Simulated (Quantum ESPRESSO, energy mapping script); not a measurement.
# Spin model of FeI2 monolayer from collinear orders

Aim: the exchange couplings of FeI2 monolayer from the energies of a few collinear orders, and the ordering temperature that they give.

Calculated with Quantum ESPRESSO 7.5; PBE with U = 4.95 eV on Fe d, ortho-atomic projectors; plane waves, U on orthogonalised atomic orbitals unless named otherwise, collinear spin, no spin–orbit coupling.

Report form: the programs' logs are mostly left out.

## 1. The structure

The cell holds 3 atoms: 1 Fe and 2 I. Its edges and angles: a = 4.040 Å, b = 4.040 Å, c = 18.375 Å, α = 90.0°, β = 90.0°, γ = 120.0°. It derives from FeI2. one layer cut from the bulk crystal, unrelaxed, 15 A of vacuum. Vacuum lies along c.

A Hubbard U penalises fractional filling of the shell. It raises the cost of virtual hops to the neighbours, so couplings that rest on such hops usually weaken. These runs use Quantum ESPRESSO.

## 2. Probe run

One run in the crystal's own cell, under PBE with U = 3.6 eV on Fe d, ortho-atomic projectors, Quantum ESPRESSO with GBRV potentials, shows which elements keep a moment. Transition or f elements with 0.3 μB or more enter the spin model; moments induced on other atoms do not.

The input, pw.in:

```
&control
  calculation = 'scf'
  prefix = 'pw'
  outdir = './tmp/'
  pseudo_dir = './pseudo/'
  verbosity = 'low'
/
&system
  ibrav = 0
  nat = 3
  ntyp = 2
  ecutwfc = 45
  ecutrho = 360
  nbnd = 26
  occupations = 'smearing'
  smearing = 'fd'
  degauss = 0.00367493
  nspin = 2
  starting_magnetization(1) = 0.2500
/
&electrons
  conv_thr = 7.5e-09
  electron_maxstep = 120
  mixing_beta = 0.3
  mixing_mode = 'plain'
/
ATOMIC_SPECIES
  Fe 55.8450 Fe.upf
  I 126.9045 I.upf
CELL_PARAMETERS angstrom
  4.04000021 0.00000000 0.00000000
  -2.02000011 3.49874282 0.00000000
  0.00000000 0.00000000 18.37500000
ATOMIC_POSITIONS crystal
  Fe 0.00000000 0.00000000 0.50000000
  I 0.66666667 0.33333333 0.59183700
  I 0.33333333 0.66666667 0.40816300
K_POINTS automatic
  6 6 1 0 0 0
HUBBARD {ortho-atomic}
U Fe-3d 3.6
```

Launch:

```bash
OMP_NUM_THREADS=1 mpirun -n 4 pw.x -nk 4 -in pw.in > pw.out
```

Run time: 54 s. Hardware: 4 MPI ranks of Arm Neoverse V1, shared host; peak memory 1.3 GiB.

Spin moment in the sphere by atom:

```tsv
atom	spin moment in the sphere (μB)
Fe1	3.61
I2	0.11
I3	0.11
```

The run ends ferromagnetic; Fe carries the moments.

## 3. Parallel start in cell A (6 atoms)

Each cell gets its own parallel run on the same mesh, so that most of the mesh error cancels in the differences.

The potential files are GBRV's for PBE; pw.x takes the functional from them.

The input, pw.in:

```
&control
  calculation = 'scf'
  prefix = 'pw'
  outdir = './tmp/'
  pseudo_dir = './pseudo/'
  verbosity = 'low'
/
&system
  ibrav = 0
  nat = 6
  ntyp = 2
  ecutwfc = 45
  ecutrho = 360
  nbnd = 47
  occupations = 'smearing'
  smearing = 'fd'
  degauss = 0.00367493
  nspin = 2
  starting_magnetization(1) = 0.2500
/
&electrons
  conv_thr = 1.5e-08
  electron_maxstep = 120
  mixing_beta = 0.3
  mixing_mode = 'plain'
/
ATOMIC_SPECIES
  Fe 55.8450 Fe.upf
  I 126.9045 I.upf
CELL_PARAMETERS angstrom
  4.04000021 0.00000000 0.00000000
  -4.04000021 6.99748563 0.00000000
  0.00000000 0.00000000 18.37500000
ATOMIC_POSITIONS crystal
  Fe 0.00000000 0.00000000 0.50000000
  Fe 0.00000000 0.50000000 0.50000000
  I 0.66666667 0.16666667 0.59183700
  I 0.66666667 0.66666667 0.59183700
  I 0.33333333 0.33333333 0.40816300
  I 0.33333333 0.83333333 0.40816300
K_POINTS automatic
  10 5 1 0 0 0
HUBBARD {ortho-atomic}
U Fe-3d 4.95
```

The job ended after 12 min (4 MPI ranks; peak memory 3 GiB).

Spin moment in the sphere by atom:

```tsv
atom	spin moment in the sphere (μB)
Fe1	3.62
Fe2	3.62
I3	0.11
I4	0.11
I5	0.11
I6	0.11
```

The run ends ferromagnetic.

## 4. Compensated +− start in cell A (6 atoms)

This order reverses 4 of the 6 neighbours at 4.04 Å and 4 of the 6 neighbours at 7.00 Å, counted for an average magnetic atom.

Edit pw.in of step 3 so:

```diff
@@ -10,6 +10,6 @@
   nat = 6
-  ntyp = 2
+  ntyp = 3
   ecutwfc = 45
   ecutrho = 360
-  nbnd = 47
+  nbnd = 42
   occupations = 'smearing'
@@ -19,2 +19,3 @@
   starting_magnetization(1) = 0.2500
+  starting_magnetization(2) = -0.2500
 /
@@ -27,3 +28,4 @@
 ATOMIC_SPECIES
-  Fe 55.8450 Fe.upf
+  Fe1 55.8450 Fe.upf
+  Fe2 55.8450 Fe.upf
   I 126.9045 I.upf
@@ -34,4 +36,4 @@
 ATOMIC_POSITIONS crystal
-  Fe 0.00000000 0.00000000 0.50000000
-  Fe 0.00000000 0.50000000 0.50000000
+  Fe1 0.00000000 0.00000000 0.50000000
+  Fe2 0.00000000 0.50000000 0.50000000
   I 0.66666667 0.16666667 0.59183700
@@ -43,2 +45,3 @@
 HUBBARD {ortho-atomic}
-U Fe-3d 4.95
+U Fe1-3d 4.95
+U Fe2-3d 4.95
```

The job ended after 25 min (4 MPI ranks; peak memory 2.9 GiB).

Spin moment in the sphere by atom:

```tsv
atom	spin moment in the sphere (μB)
Fe1	3.70
Fe2	-3.70
I3	0.01
I4	-0.01
I5	-0.01
I6	0.01
```

The run ends antiferromagnetic, 901.01 meV a magnetic atom below the parallel order of its cell, a difference that unlike orbital or electronic states can set, not exchange alone.

## 5. Order 3: parallel, cell B of 9 atoms

A new cell needs its own zero of energy.

The input, pw.in:

```
&control
  calculation = 'scf'
  prefix = 'pw'
  outdir = './tmp/'
  pseudo_dir = './pseudo/'
  verbosity = 'low'
/
&system
  ibrav = 0
  nat = 9
  ntyp = 2
  ecutwfc = 45
  ecutrho = 360
  nbnd = 68
  occupations = 'smearing'
  smearing = 'fd'
  degauss = 0.00367493
  nspin = 2
  starting_magnetization(1) = 0.2500
/
&electrons
  conv_thr = 2.2e-08
  electron_maxstep = 120
  mixing_beta = 0.3
  mixing_mode = 'plain'
/
ATOMIC_SPECIES
  Fe 55.8450 Fe.upf
  I 126.9045 I.upf
CELL_PARAMETERS angstrom
  0.00000000 6.99748563 0.00000000
  -6.06000032 10.49622845 0.00000000
  0.00000000 0.00000000 18.37500000
ATOMIC_POSITIONS crystal
  Fe 0.00000000 0.00000000 0.50000000
  Fe 0.00000000 0.33333333 0.50000000
  Fe 0.00000000 0.66666667 0.50000000
  I 0.66666667 0.66666667 0.59183700
  I 0.66666667 0.00000000 0.59183700
  I 0.66666667 0.33333333 0.59183700
  I 0.33333333 0.00000000 0.40816300
  I 0.33333333 0.33333333 0.40816300
  I 0.33333333 0.66666667 0.40816300
K_POINTS automatic
  9 9 1 0 0 0
HUBBARD {ortho-atomic}
U Fe-3d 4.95
```

Wall time 15 min (4 MPI ranks); peak memory 5.1 GiB; 60 min of CPU time.

The run ends ferromagnetic. For each magnetic atom its energy differs from the parallel run of the first cell by 0.36 meV, an error that one common reference would have brought in.

## 6. Run 4 (uncompensated ++−; cell B, 9 atoms)

This order reverses 4 of the 6 neighbours at 4.04 Å and 0 of the 6 neighbours at 7.00 Å, counted for an average magnetic atom.

Edit pw.in of step 5 so:

```diff
@@ -10,6 +10,6 @@
   nat = 9
-  ntyp = 2
+  ntyp = 3
   ecutwfc = 45
   ecutrho = 360
-  nbnd = 68
+  nbnd = 64
   occupations = 'smearing'
@@ -19,2 +19,3 @@
   starting_magnetization(1) = 0.2500
+  starting_magnetization(2) = -0.2500
 /
@@ -27,3 +28,4 @@
 ATOMIC_SPECIES
-  Fe 55.8450 Fe.upf
+  Fe1 55.8450 Fe.upf
+  Fe2 55.8450 Fe.upf
   I 126.9045 I.upf
@@ -34,5 +36,5 @@
 ATOMIC_POSITIONS crystal
-  Fe 0.00000000 0.00000000 0.50000000
-  Fe 0.00000000 0.33333333 0.50000000
-  Fe 0.00000000 0.66666667 0.50000000
+  Fe1 0.00000000 0.00000000 0.50000000
+  Fe1 0.00000000 0.33333333 0.50000000
+  Fe2 0.00000000 0.66666667 0.50000000
   I 0.66666667 0.66666667 0.59183700
@@ -46,2 +48,3 @@
 HUBBARD {ortho-atomic}
-U Fe-3d 4.95
+U Fe1-3d 4.95
+U Fe2-3d 4.95
```

Wall time 24 min (4 MPI ranks); peak memory 5.3 GiB.

The run ends ferrimagnetic, 64.46 meV a magnetic atom above the parallel order of its cell, a difference that unlike orbital or electronic states can set, not exchange alone (energies taken at zero occupation width, not the printed F).

## 7. Order 5: parallel, cell C of 9 atoms

This run holds the same structure in another cell (a 6.997 → 4.040 Å, γ 30.0 → 120.0°).

The input, pw.in:

```
&control
  calculation = 'scf'
  prefix = 'pw'
  outdir = './tmp/'
  pseudo_dir = './pseudo/'
  verbosity = 'low'
/
&system
  ibrav = 0
  nat = 9
  ntyp = 2
  ecutwfc = 45
  ecutrho = 360
  nbnd = 68
  occupations = 'smearing'
  smearing = 'fd'
  degauss = 0.00367493
  nspin = 2
  starting_magnetization(1) = 0.2500
/
&electrons
  conv_thr = 2.2e-08
  electron_maxstep = 120
  mixing_beta = 0.3
  mixing_mode = 'plain'
/
ATOMIC_SPECIES
  Fe 55.8450 Fe.upf
  I 126.9045 I.upf
CELL_PARAMETERS angstrom
  4.04000021 0.00000000 0.00000000
  -6.06000032 10.49622845 0.00000000
  0.00000000 0.00000000 18.37500000
ATOMIC_POSITIONS crystal
  Fe 0.00000000 0.00000000 0.50000000
  Fe 0.00000000 0.33333333 0.50000000
  Fe 0.00000000 0.66666667 0.50000000
  I 0.66666667 0.11111111 0.59183700
  I 0.66666667 0.44444444 0.59183700
  I 0.66666667 0.77777778 0.59183700
  I 0.33333333 0.22222222 0.40816300
  I 0.33333333 0.55555556 0.40816300
  I 0.33333333 0.88888889 0.40816300
K_POINTS automatic
  9 3 1 0 0 0
HUBBARD {ortho-atomic}
U Fe-3d 4.95
```

Run time: 20 min. Hardware: 4 MPI ranks; peak memory 4.3 GiB.

The run ends ferromagnetic. For each magnetic atom its energy differs from the parallel run of the first cell by -0.92 meV, an error that one common reference would have brought in.

## 8. Run 6 (uncompensated ++−; cell C, 9 atoms)

This order reverses 2.67 of the 6 neighbours at 4.04 Å and 4 of the 6 neighbours at 7.00 Å, counted for an average magnetic atom.

Edit pw.in of step 7 so:

```diff
@@ -10,6 +10,6 @@
   nat = 9
-  ntyp = 2
+  ntyp = 3
   ecutwfc = 45
   ecutrho = 360
-  nbnd = 68
+  nbnd = 64
   occupations = 'smearing'
@@ -19,2 +19,3 @@
   starting_magnetization(1) = 0.2500
+  starting_magnetization(2) = -0.2500
 /
@@ -27,3 +28,4 @@
 ATOMIC_SPECIES
-  Fe 55.8450 Fe.upf
+  Fe1 55.8450 Fe.upf
+  Fe2 55.8450 Fe.upf
   I 126.9045 I.upf
@@ -34,5 +36,5 @@
 ATOMIC_POSITIONS crystal
-  Fe 0.00000000 0.00000000 0.50000000
-  Fe 0.00000000 0.33333333 0.50000000
-  Fe 0.00000000 0.66666667 0.50000000
+  Fe1 0.00000000 0.00000000 0.50000000
+  Fe1 0.00000000 0.33333333 0.50000000
+  Fe2 0.00000000 0.66666667 0.50000000
   I 0.66666667 0.11111111 0.59183700
@@ -46,2 +48,3 @@
 HUBBARD {ortho-atomic}
-U Fe-3d 4.95
+U Fe1-3d 4.95
+U Fe2-3d 4.95
```

The job ended after 38 min (4 MPI ranks; peak memory 4.3 GiB).

The run ends ferrimagnetic, 901.24 meV a magnetic atom below the parallel order of its cell, a difference that unlike orbital or electronic states can set, not exchange alone.

## 9. The fit

Each energy difference is a sum of couplings weighted by the pairs that the order reverses. A few near shells are fitted to the differences by least squares. Energies are those extrapolated to zero occupation width, not the free energies F.

Energies from the parallel order of the same cell:

```tsv
order	atoms	energy (meV a magnetic atom)	moments (μB)	moments kept as typed	opposed neighbours at 4.04, 7.00 Å
parallel in cell A	6	0.00	3.62	yes	0, 0
compensated +− in cell A	6	-901.01	3.70	yes	4, 4
parallel in cell B	9	0.00	3.62	yes	0, 0
uncompensated ++− in cell B	9	64.46	3.60 to 3.62	yes	4, 0
parallel in cell C	9	0.00	3.62	yes	0, 0
uncompensated ++− in cell C	9	-901.24	3.70 to 3.70	yes	2.67, 4
```

Couplings from the energies, with E = −Σ J e·e over ordered pairs:

```tsv
pair	distance (Å)	neighbours	J (meV)
Fe–Fe	4.04	6	7.64
Fe–Fe	7.00	6	-119
```

## 10. Results

```json
{"couplings": "not to be trusted"}
```

In words: The warning signs here (some orders are gapless and others have a gap; open shells started apart) can come from unlike orbital states, and these open shells were not started from one set of occupation matrices, so the fitted couplings are not taken as the crystal's.

[Logs and program files are shortened in this print: banners, set-up blocks, solver, clock and traceback lines can be left out without a mark of their own.]

[Logs are printed without paths, hosts, clocks, repeated set-up lines and the standing remarks that a program may print on its own settings, such as how far it seeks lower states.]

[Hosts, paths, dates, database ids (printed as entryN), source tags and the programs' standing remarks are cut or masked in the printed files.]

[Where a cell is said to come from a database of computed structures, the database is the Materials Project.]
